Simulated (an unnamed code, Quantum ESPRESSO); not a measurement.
**Pd (111), fcc: biaxial strain and the free axis**

A thin film takes the in-plane lattice of its substrate and is free along the normal. How do the free axis and the stress follow the misfit? The strained cell has c along the film normal; unstrained it is a = 2.7442 Å, b = 2.7442 Å, c = 6.7219 Å, α = 90.00°, β = 90.00°, γ = 120.00°, with 3 atoms.

Calculated with Quantum ESPRESSO 7.5, PBEsol, GBRV 1.5 ultrasoft potentials, cutoff 680 eV, Fermi–Dirac smearing 0.05 eV, k-mesh 18×18×7, no spin polarisation, no spin-orbit coupling.

Relaxed positions at 0 %:

```
atom       x       y       z
  Pd  0.0000  0.0000  0.0000
  Pd  0.3333  0.6667  0.3333
  Pd  0.6667  0.3333  0.6667
```

```
ε∥ (%)   a (Å)   c (Å)  ε⊥ (%)  σ (GPa, tension positive)
    −3  2.6619  6.9189   2.931                     −11.73
    −2  2.6893  6.8530   1.950                      −7.10
    −1  2.7168  6.7866   0.962                      −3.18
     0  2.7442  6.7202  −0.025                       0.17
     1  2.7717  6.6558  −0.984                       3.11
     3  2.8265  6.5346  −2.787                       8.00
```

**Question.** A film of this kind shows the reflection with d = c/6 at 2θ = 88.996° (Cu Kα1, λ = 1.5406 Å). What are its in-plane strain and stress?

Least squares with y = y0 + y1 ε + y2 ε² (ε in %) gives ε⊥ = −0.020 + (−0.9565) ε + (0.0105) ε² and σ = 0.21 + (3.262) ε + (−0.228) ε² GPa. The linear terms put the ratio of free to applied strain at −0.956 and the biaxial modulus at 326 GPa.

Bragg's law gives c = 6λ/(2 sin θ) = 6.5942 Å, so ε⊥ = −1.900 %. Solving the quadratic for the root near zero gives ε∥ = 2.01 % and σ = 5.85 GPa. The run was made at +2 % and its stress is 5.72 GPa.

The negative ε² term means that the crystal stiffens in compression and softens in tension.

The same fit over all rows at other levels or in other programs gives the strain ratio = −0.966 with PBEsol (unnamed code).

Measured cost of this study's runs, whether or not they are used above (cell relaxation, PBEsol, Pd), on shared hosts:

| program | atoms | k-mesh | cutoff | hardware | runs | wall time |
| --- | --- | --- | --- | --- | --- | --- |
| unnamed code | 1 | 19×19×19 | 600 eV | 4 threads of AMD EPYC 9R14 (Zen 4) | 1 | 3.3 s |
| unnamed code | 3 | 18×18×7 | 600 eV | 4 threads of AMD EPYC 9R14 (Zen 4) | 7 | 8.6 to 13 s each |

[Logs are printed without paths, hosts, clocks, repeated set-up lines and the standing remarks that a program may print on its own settings, such as how far it seeks lower states.]
